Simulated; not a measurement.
Computed results, one entry a study. Some values are withheld and marked by numbers in brackets.

```
Rh wire along [100], 12 atoms a period: bands along the axis
1.0
    12.54500    0.00000    0.00000
     0.00000   12.54500    0.00000
     0.00000    0.00000    3.64228
Rh
12
Direct
  0.27531 0.57197 0.00000
  0.42155 0.42155 0.00000
  0.42803 0.72469 0.00000
  0.57197 0.27531 0.00000
  0.57845 0.57845 0.00000
  0.72469 0.42803 0.00000
  0.27531 0.42803 0.50000
  0.42803 0.27531 0.50000
  0.42155 0.57845 0.50000
  0.57845 0.42155 0.50000
  0.57197 0.72469 0.50000
  0.72469 0.57197 0.50000
# method: DFT PBE, plane waves, PAW; relaxation of a wire's period; PAW set soft_1 (and 1 further level or step)
# program: unnamed code
# settings of one run: cutoff 420 eV, 1×1×21 k-mesh, Fermi-Dirac occupations, smearing width 0.05 eV, PAW set soft 1
# cost: 2 runs, 2.9 min in all on 4 threads of Arm Neoverse V2, shared host (the runs of this entry)
# notes: Values taken over the cell’s volume include its vacuum.
# cell length, PBE: 3.642 Å
# ballistic conductance by band crossings, a lower bound, PBE: [1]
```

Q: Give the missing entries.

[1] ballistic conductance by band crossings, a lower bound, PBE (Rh wire along [100], 12 atoms a period): 9 G₀. Under PBE the cell's length is 3.64 Å, and the bands cross the Fermi level 9 times between Γ and Z, which gives a perfect wire at least 9 G₀ (opposite crossings within one step of the path cancel in such a count).

[Logs are printed without paths, hosts, clocks, repeated set-up lines and the standing remarks that a program may print on its own settings, such as how far it seeks lower states.]

[Hosts, paths, dates, database ids (printed as entryN), source tags and the programs' standing remarks are cut or masked in the printed files.]
